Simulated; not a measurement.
```cif
data_gasi2c2n
_symmetry_space_group_name_H-M 'Imm2'
_symmetry_Int_Tables_number 44
_cell_length_a 3.1264
_cell_length_b 3.1273
_cell_length_c 13.3041
_cell_angle_alpha 90.000
_cell_angle_beta 90.000
_cell_angle_gamma 90.000
_cell_volume 130.08
loop_
_atom_site_label
_atom_site_type_symbol
_atom_site_symmetry_multiplicity
_atom_site_Wyckoff_symbol
_atom_site_fract_x
_atom_site_fract_y
_atom_site_fract_z
_atom_site_occupancy
C1 C 2 b 0.50000 0.00000 0.07998 1
C2 C 2 b 0.00000 0.50000 0.24231 1
Ga1 Ga 2 a 0.00000 0.00000 0.33030 1
N1 N 2 b 0.50000 0.00000 0.42919 1
Si1 Si 2 a 0.00000 0.00000 0.00292 1
Si2 Si 2 a 0.50000 0.50000 0.16530 1
_calc_subject '(SiC)2(GaN)1 [001] superlattice, started as zinc blende: from the cell to its phonons'
_calc_method 'DFT PBE, scalar-relativistic, plane waves, PAW'
_calc_program 'unnamed code'
_calc_settings_of_one_run 'cutoff 420 eV, 8×8×8 k-mesh, fixed occupations'
_calc_cost '4 runs, 4.5 min in all on 8 threads of AMD EPYC 9R45, shared host (the runs of this entry)'
_calc_notes 'The structure was built from a prototype and need not be the compound’s stable phase. The program’s warnings: field response mesh resolution and symmetry narrowed by fft grid. With the field response the log warns that the k mesh is coarse for the force constants too, so the frequencies may not be converged. In this run the field response is not settled by the k meshes in reach, so its dielectric tensor, Born charges and longitudinal modes are rough. The program warns that the Raman tensors are not converged in the k mesh, so the intensities are rough. The starting cell was built on a prototype and not taken from a measurement, so the phase need not exist. With the macroscopic field of the longitudinal modes the top of the zone-centre spectrum lies at 917 cm⁻¹, against 826 cm⁻¹ without it. Averaged over orientations, the strongest Raman line at 532 nm and 300 K is at 342 cm⁻¹, among the modes without the field; their longitudinal partners can be Raman active too. The tensors are the static, non-resonant ones, while 532 nm light (2.33 eV) lies above the computed gap. These are harmonic frequencies at zero temperature: anharmonic shifts, linewidths and thermal expansion are left out.'
_calc_space_group_after_relaxation_within_0p01_a 'Imm2'
_calc_volume_per_atom '10.8 Å³'
_calc_gap_on_the_k_mesh '1.03 eV'
_calc_highest_optical_mode_at_the_zone_centre_no_lo_to_term '826 cm⁻¹'
_calc_top_of_the_zone_centre_spectrum_with_the_field '917 cm⁻¹'
_calc_lowest_optical_zone_centre_mode '197 cm⁻¹'
_calc_mean_high_frequency_dielectric_constant '6.74'
_calc_mean_static_dielectric_constant '11.2'
_calc_largest_born_charge_third_of_the_trace '3.14 e'
_calc_imaginary_modes_at_gamma_the_only_wavevector_solved 'none'
```

[Logs are printed without paths, hosts, clocks, repeated set-up lines and the standing remarks that a program may print on its own settings, such as how far it seeks lower states.]

[Hosts, paths, dates, database ids (printed as entryN), source tags and the programs' standing remarks are cut or masked in the printed files.]
